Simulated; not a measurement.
# Twisted h-AlN/h-SiC alternating trilayer, 38.21° (42 atoms): cost and accuracy of settings, part 3 of 4

One fixed geometry of twisted h-AlN/h-SiC alternating trilayer, 38.21° (42 atoms) is solved on a ladder of settings. A setting counts as converged where the r.m.s. difference of forces stays under 1 % of the r.m.s. force.

Kohn-Sham DFT, PBE+D3(BJ), PAW (set soft_2), plane waves.

The cell: 14 Al, 14 N, 7 Si and 7 C. Beside vacuum, support functions can miss their usual error bounds without a warning.

So far. Step 8 (Functional BLYP+D3(BJ)): Forces differ from the reference by 40 meV/Å r.m.s., 11 % of their size; the gap by +0.089 eV. Step 9 (Cutoff 300 eV): Forces differ from the reference by 12 meV/Å r.m.s., 3.3 % of their size, over a tolerance of 1 %; the energy by +120 meV/atom. The setting is coarser than the default on purpose.

**10. Isolated slab (cell lengthened by the program)**

Periodic images along the normal couple through the vacuum; this run cuts them off.

Input file input.yaml:

```yaml
crystal:
  lattice:
    - [8.2415, 0.0, 0.0]
    - [-4.12075, 7.13735, 0.0]
    - [0.0, 0.0, 20.35]
  atoms:
    [... the 42 atom lines of step 2 ...]
  periodic: [true, true, false]
kpoints:
  mp_grid: { grid: [2, 2, 1] }
hamiltonian:
  xc: pbe
  dispersion: d3bj
scf:
  occupations: { method: fixed }
output:
  forces: true
  populations: intrinsic
  dos:
    method: { smearing: { sigma: 0.1 } }
    de: 0.1
    projected:
      site_lists:
        Al: [Al]
        C: [C]
        "N": ["N"]
        Si: [Si]
        layer_1: [0, 1, 2, 3, 4, 5, 6, 7, 8, 9, 10, 11, 12, 13]
        layer_2: [14, 15, 16, 17, 18, 19, 20, 21, 22, 23, 24, 25, 26, 27]
        layer_3: [28, 29, 30, 31, 32, 33, 34, 35, 36, 37, 38, 39, 40, 41]
  eigenvalues: true
  write_density: true
  write_potential: true
  volumetric_format: npy
```

The run is started by

```
$ dft run input.yaml --threads 4 --pin off --max-ram 8192MiB --backend cpu --events-out ev --progress --plain --runs-dir out
```

Numbers of over 12 decimals in the logs are rounded to 6 here.

What it wrote:

```text
Warning: crystal.periodic: the lattice vector that does not repeat stood 0.000° off the slab's normal, 20.350 Å along it as the deck builds it. The run solves the slab on a vector along the normal, 36.559 Å long, with every atom where it was (on the deck's vector they left 13.97 Å outside them, and the widest stretch free of ions among them is 3.16 Å). [...]
crystal.periodic: the lattice vector that does not repeat stood 0.000° off the slab's normal, 20.350 Å along it as the deck builds it. The run solves the slab on a vector along the normal, 36.559 Å long, with every atom where it was (on the deck's vector they left 13.97 Å outside them, [...]
[...]
Crystal: 42 atoms, lattice volume = 2150.493 Å³
Basis set: ecut = 420 eV, 42069 PW (Γ), exchange–correlation on 120×120×500 points (8 copies of the dense FFT grid, shifted against one another)
Bands: 126, of which v1, the nominal top of the filled ones, is band 84 counted from 1 (83 counted from 0)
Symmetry: 1 space group operations
[...]
k-points: 4
[...]
SCF iter   1: F=—  HF=-19134.892446 eV  |F-HF|=—  |Δ(HF+E_count)|=         —  Δρ=1.57e-3  dr2=1.43e-1  ethr=1.77e-3  ⟨swp⟩=6.2  Hψ=2423  notcnv=0  defer=158
[...]
SCF iter   8: F=—  HF=-19134.883199 eV  |F-HF|=—  |Δ(HF+E_count)|=   6.24e-7  Δρ=1.97e-6  dr2=1.08e-7  ethr=5.95e-11  ⟨swp⟩=52.2  Hψ=9863  notcnv=0
SCF iter   9: F=-19134.883199 eV  HF=-19134.883199 eV  |F-HF|=5.42e-10  |Δ(HF+E_count)|=   4.44e-8  Δρ=7.40e-7  dr2=1.27e-8  ethr=5.95e-11  ⟨swp⟩=14.5  Hψ=4185  notcnv=0
SCF 1 converged in 9 iterations: F = -19134.883199 eV  dr2 = 1.27e-8
[...]
SCF converged after 9 iterations
Free energy (F): -19134.883199 eV
[...]
Internal energy: -19134.883199 eV  (E = F + TS)
E sigma→0 (E₀):  -19134.883199 eV
Fermi energy:    -4.704476 eV
[...]
Σ components = -19134.883199   (vs F -19134.883199, Δ=0.00e0)
--- Forces (eV/Å), atoms counted from 1 ---
  atom   1  Al     0.10273119     0.19428358     0.22345335
  atom   2  N     -0.06089269    -0.74665377    -0.10391393
  atom   3  Al     0.00247774     0.34026285    -0.05269761
  atom   4  N      0.44475011    -0.39695211    -0.22029700
[...]
atom  42  N     -0.21704099    -0.51446151     0.34869232
  max |Σ_I F_I| component: 9.16e-5 eV/Å
--- Band table (eV) ---
[...]
° read free of the cell's end (the report's vacuum.weakly_bound_levels)
  °? not known for the slab's own: over its row's bound_up_to_ev there, or no deeper under its free states than its continued_xc_part_ev in size
--- intrinsic populations: 42 sites ---
  site symbol       q [e]
     0     Al      1.8674
     1      N      6.1459
     2     Al      1.8763
[...]
41      N      6.1471
  spilling = -0.000000 (of n_electrons = 168.000000)
```

Elapsed: 46 s, on 4 threads of Arm Neoverse V2, shared host; peak memory 5.7 GiB; 2.9 min of CPU time.

The program notes that it set the height of the cell itself.

Forces differ from the reference by 1.3 meV/Å r.m.s., 0.38 % of their size; the energy by +0.42 meV/atom.

The run gave:

```
free energy                                      : -19134.8832 eV
free energy per atom                             : -455.5925 eV/atom
SCF cycles                                       : 9
r.m.s. force component                           : 0.3558 eV/Å
longest force                                    : 1.083 eV/Å
Fermi energy                                     : -4.704 eV
gap (highest filled to lowest empty level) : 1.462 eV
potential 4.5 Å over the upper face              : 4.66 eV
potential 4.5 Å under the lower face             : 4.749 eV
```

Length of the force by element:

```csv
element,coordination,atoms,mean length of the force (eV/Å),spread,least,most
Al,all,14,0.511,0.245,0.0913,0.995
C,all,7,0.703,0.143,0.522,0.954
N,all,14,0.601,0.212,0.246,1.08
Si,all,7,0.499,0.246,0.216,0.894
```

Intrinsic-atomic-orbital charges by element:

```csv
element,coordination,atoms,mean charge (e),spread,least,most
Al,all,14,1.13,0.004,1.12,1.14
C,all,7,-1.02,0.0109,-1.04,-1.01
N,all,14,-1.15,0.0038,-1.16,-1.14
Si,all,7,1.06,0.01,1.04,1.07
```

By region:

```csv
region,atoms,mean length of the force (eV/Å),net charge (e)
layer 1,14,0.545,-0.13
layer 2,14,0.601,0.26
layer 3,14,0.567,-0.13
```

Density of states as counts of states in windows of 1 eV (from the Fermi level), total and the larger projections:

```csv
from (eV),to (eV),total,N p,layer 2,layer 3,layer 1,Al p,C p
-10,-9,0.0,0.0,0.0,0.0,0.0,0.0,0.0
-9,-8,1.5,0.0,1.5,0.0,0.0,0.0,0.8
-8,-7,3.0,0.0,2.9,0.0,0.0,0.0,1.5
-7,-6,6.0,0.0,5.8,0.0,0.0,0.0,3.0
-6,-5,10.7,5.2,3.0,4.0,3.6,0.9,1.7
-5,-4,18.9,9.4,4.8,6.8,7.2,1.7,2.6
-4,-3,18.0,5.8,9.6,4.1,4.0,1.7,6.2
-3,-2,29.2,18.7,5.3,12.0,11.7,3.8,3.7
-2,-1,24.8,17.4,4.2,10.1,10.1,2.7,3.2
-1,0,13.2,8.3,3.9,4.3,4.6,0.6,3.1
0,1,0.7,0.4,0.3,0.2,0.2,0.0,0.3
1,2,1.7,0.1,1.2,0.2,0.2,0.2,0.2
2,3,4.8,0.4,3.2,0.6,0.6,0.4,0.6
3,4,14.8,0.9,7.0,2.7,2.7,2.2,2.0
4,5,16.7,1.6,3.4,5.1,4.7,6.6,0.9
```

With fixed occupations the program's Fermi level is the highest filled level; weight inside the gap is the broadening of levels at its edges.

Between -15 and -10 eV lie 42 more states.

The levels nearest the highest filled one (over half full), pooled over k-points and spins:

```csv
level less the highest filled one (eV),occupation
-0.529,2
-0.521,2
-0.418,2
-0.0233,2
-0.0111,2
0,2
1.46,0
1.46,0
1.50,0
2.06,0
2.09,0
2.10,0
```

Planar average of the electrostatic potential energy along the normal, with the Fermi level as zero, after a running mean with a triangular window 4 Å wide at its base:

```csv
height (Å),potential energy (eV)
0.0,4.75
1.0,4.75
2.0,4.75
3.1,4.74
4.1,4.62
5.3,2.49
6.3,-2.13
7.3,-3.65
8.3,-1.82
9.4,-4.97
10.4,-7.35
11.4,-2.90
12.4,-2.11
13.5,-3.89
14.6,0.40
15.6,3.97
16.7,4.62
17.7,4.66
18.7,4.66
19.7,4.66
20.8,4.66
21.8,4.66
23.0,4.66
24.0,4.66
25.0,4.66
26.0,4.66
27.1,4.67
28.1,4.69
29.1,4.73
30.1,4.75
31.1,4.75
32.3,4.75
33.3,4.75
34.4,4.75
35.4,4.75
36.4,4.75
```

**11. A repeat**

The input is that of the reference in all keys that bear on the result, so the run is a repeat.

Edit input.yaml of step 10 so:

```diff
@@ -7,3 +7,2 @@
     [... the 42 atom lines of step 2 ...]
-  periodic: [true, true, false]
 kpoints:
@@ -17,3 +16,3 @@
   forces: true
-  populations: intrinsic
+  populations: true
   dos:
@@ -31,4 +30 @@
   eigenvalues: true
-  write_density: true
-  write_potential: true
-  volumetric_format: npy
```

What it wrote:

```text
[...]
Crystal: 42 atoms, lattice volume = 1197.037 Å³
Basis set: ecut = 420 eV, 23439 PW (Γ), exchange–correlation on 120×120×288 points (8 copies of the dense FFT grid, shifted against one another)
Bands: 126, of which v1, the nominal top of the filled ones, is band 84 counted from 1 (83 counted from 0)
Symmetry: 1 space group operations
[...]
k-points: 4
[...]
SCF iter   1: F=—  HF=-19134.901855 eV  |F-HF|=—  |Δ(HF+E_count)|=         —  Δρ=2.10e-3  dr2=1.41e-1  ethr=1.77e-3  ⟨swp⟩=5.2  Hψ=2075  notcnv=0  defer=158
[...]
SCF iter   7: F=—  HF=-19134.900749 eV  |F-HF|=—  |Δ(HF+E_count)|=   2.39e-6  Δρ=5.95e-6  dr2=4.53e-7  ethr=7.64e-9  ⟨swp⟩=2.0  Hψ=643  notcnv=0  defer=155
SCF iter   8: F=-19134.900750 eV  HF=-19134.900750 eV  |F-HF|=2.76e-8  |Δ(HF+E_count)|=   4.08e-7  Δρ=2.08e-6  dr2=5.34e-8  ethr=5.95e-11  ⟨swp⟩=28.2  Hψ=4718  notcnv=0
SCF 1 converged in 8 iterations: F = -19134.900750 eV  dr2 = 5.34e-8
[...]
SCF converged after 8 iterations
Free energy (F): -19134.900750 eV
[...]
Internal energy: -19134.900750 eV  (E = F + TS)
E sigma→0 (E₀):  -19134.900750 eV
Fermi energy:    0.116909 eV
[...]
Σ components = -19134.900750   (vs F -19134.900750, Δ=0.00e0)
--- Forces (eV/Å), atoms counted from 1 ---
  atom   1  Al     0.10279255     0.19421153     0.22575144
  atom   2  N     -0.06080512    -0.74640533    -0.10663806
  atom   3  Al     0.00240543     0.34023832    -0.05045065
  atom   4  N      0.44473476    -0.39689235    -0.22292611
[...]
atom  42  N     -0.21709172    -0.51441242     0.34631315
  max |Σ_I F_I| component: 3.46e-6 eV/Å
--- Band table (eV) ---
[...]
--- Löwdin populations: 42 sites ---
  site symbol       q [e]
     0     Al      1.8539
     1      N      6.0786
     2     Al      1.8630
[...]
41      N      6.0796
  spilling = 0.010271 (of n_electrons = 168.000000)
```

The job ended after 17 s (4 threads; peak memory 3.3 GiB).

Forces differ from the reference by 0 meV/Å r.m.s., 1.0e-4 % of their size.

**12. The ladder side by side**

Each row is set against the plane-wave reference (Kohn-Sham DFT, PBE+D3(BJ), PAW (set soft_2), plane waves; r.m.s. force component 0.356 eV/Å). Energies are set beside the reference only for runs with its functional, potentials and electron count. Times are for 4 threads of Arm Neoverse V2, shared host. The reference's time includes Bader charges, the DOS, ELF and grids, which some other runs skip.

```csv
run,"Δ force, r.m.s. (meV/Å)",share of r.m.s. force (%),Δ energy (meV/atom),Δ gap (eV),cycles,time,host memory (GiB)
reference,-,-,-,-,8,2.2 min,3.3
"charge +1 (smearing 0.025 eV, spin polarised)",155,43.5,-,-,24,59 s,3.7
dispersion off,33.6,9.43,-,0,8,17 s,3.3
Γ point alone,36.8,10.4,-37.6,1.07,8,4.6 s,0.98
support functions low,0.261,0.0735,-2.58,0,13,80 s,2.6
k-mesh 3×3×1,3.10,0.872,-0.595,0.0939,8,36 s,3.1
functional BLYP+D3(BJ),39.9,11.2,-,0.0887,9,18 s,3.3
cutoff 300 eV,11.8,3.31,120,-0.0011,9,11 s,2.1
isolated slab (cell lengthened by the program),1.34,0.378,0.418,-2.0e-4,9,46 s,5.7
repeat of the reference,0,1.0e-4,0,0,8,17 s,3.3
```

**13. What the reference run shows**

With the settings judged, the reference run is read for its physics.

Length of the force by element:

```csv
element,coordination,atoms,mean length of the force (eV/Å),spread,least,most
Al,all,14,0.511,0.244,0.091,0.994
C,all,7,0.703,0.143,0.522,0.954
N,all,14,0.601,0.212,0.247,1.08
Si,all,7,0.499,0.246,0.216,0.894
```

Löwdin charges by element (they lack the spilled electrons, 0.041 e an atom on average):

```csv
element,coordination,atoms,mean charge (e),spread,least,most
Al,all,14,1.14,0.004,1.14,1.15
C,all,7,-0.961,0.0107,-0.979,-0.95
N,all,14,-1.08,0.0039,-1.09,-1.07
Si,all,7,1.08,0.0102,1.06,1.09
```

By region:

```csv
region,atoms,mean length of the force (eV/Å)
layer 1,14,0.545
layer 2,14,0.601
layer 3,14,0.566
```

Bader charges by element:

```csv
element,coordination,atoms,mean Bader charge (e),spread,least,most
Al,all,14,2.39,0.0043,2.38,2.39
C,all,7,-2.65,0.0201,-2.68,-2.63
N,all,14,-2.37,0.0047,-2.39,-2.37
Si,all,7,2.62,0.0203,2.58,2.65
```

States in the cell by windows of 1 eV, zero at the Fermi level; the larger projections on atomic orbitals stand beside the total:

```csv
from (eV),to (eV),total,N p,layer 2,layer 3,layer 1,Al p,C p
-10,-9,0.0,0.0,0.0,0.0,0.0,0.0,0.0
-9,-8,1.9,0.0,1.9,0.0,0.0,0.0,1.0
-8,-7,2.8,0.0,2.8,0.0,0.0,0.0,1.4
-7,-6,5.7,0.0,5.6,0.0,0.0,0.0,2.9
-6,-5,12.0,5.9,3.2,4.5,4.3,1.1,1.8
-5,-4,18.2,8.7,5.3,6.3,6.5,1.6,2.9
-4,-3,18.6,6.8,9.1,4.8,4.6,1.8,5.8
-3,-2,28.5,18.1,5.4,11.5,11.4,3.8,3.8
-2,-1,25.4,17.9,4.2,10.4,10.3,2.7,3.2
-1,0,12.3,7.6,3.8,3.9,4.2,0.6,3.1
0,1,0.5,0.2,0.2,0.1,0.1,0.0,0.2
1,2,2.3,0.1,1.6,0.3,0.3,0.3,0.2
2,3,5.1,0.4,3.2,0.7,0.7,0.4,0.6
3,4,14.4,0.9,6.8,2.7,2.6,2.2,1.9
4,5,16.8,1.6,3.3,5.2,4.8,6.9,0.9
```

With fixed occupations the program's Fermi level is the highest filled level; weight inside the gap is the broadening of levels at its edges.

Between -15 and -10 eV lie 42 more states.

The levels nearest the highest filled one (over half full), pooled over k-points and spins:

```csv
level less the highest filled one (eV),occupation
-0.529,2
-0.521,2
-0.418,2
-0.0234,2
-0.0112,2
0,2
1.46,0
1.46,0
1.50,0
2.06,0
2.09,0
2.10,0
```

Planar average of the electrostatic potential energy along the normal, with the Fermi level as zero, after a running mean with a triangular window 4 Å wide at its base:

```csv
height (Å),potential energy (eV)
0.0,4.70
0.6,4.71
1.1,4.71
1.7,4.72
2.3,4.72
2.8,4.72
3.5,4.70
4.1,4.58
4.7,4.04
5.2,2.50
5.8,0.11
6.4,-2.31
6.9,-3.69
7.5,-3.15
8.1,-2.11
8.6,-2.45
9.2,-4.20
9.8,-6.56
10.5,-6.89
11.0,-4.58
11.6,-2.56
12.2,-1.89
12.7,-2.80
13.3,-3.74
13.8,-2.84
14.4,-0.58
15.0,1.89
15.5,3.69
16.1,4.45
16.7,4.63
17.4,4.68
17.9,4.69
18.5,4.69
19.1,4.70
19.6,4.70
20.2,4.70
```

ELF in the ca plane at fractional y = 0.044, with atoms of N and C within 0.2 Å of it. It is the smooth field of the valence electrons, not physical close to the nuclei.

Ten even steps from '0' (0.00) to '9' (0.88), each cell a mean:
```
00000000001233331000133321001234321100000000
00000000012467763102567764102467753210000000
00000000013688885114787786202688875310000000
00000000013677774115862477312677775210000000
00000000012333332115872487311333333100000000
00000000001111111015898997301111121100000000
00000000001233332015899997301233332100000000
00000000012456653113665565201456643210000000
00000000013567764113432244212577764210000000
00000000013678875214666675213688875310000000
00000000013554454114799986212554564210000000
00000000012210012113688875211200022100000000
00000000011210012102456653101100012100000000
00000000013576665201345542103666665310000000
00000000135899997301344432115899997421000000
00000000246897798312454443116886897531000000
00000001246883388412688875116861587531000000
00000000236887687313799985115886787531000000
00000000124688886202589874114788876421000000
00000000012356653101345542001456543100000000
00000000000111110000112110000111110000000000
00000000000011110000001000000011110000000000
```
Columns run along c (16.0 Å, from fractional 0.11 to 0.89 of the cell), rows up along a (8.2 Å). Atoms in or near the plane, at fractional coordinates: N at (0.34, 0.24), C at (0.50, 0.81), N at (0.66, 0.24).

(Part 3 of 4 ends here.)

[Logs are printed without paths, hosts, clocks, repeated set-up lines and the standing remarks that a program may print on its own settings, such as how far it seeks lower states.]

[Hosts, paths, dates, database ids (printed as entryN), source tags and the programs' standing remarks are cut or masked in the printed files.]
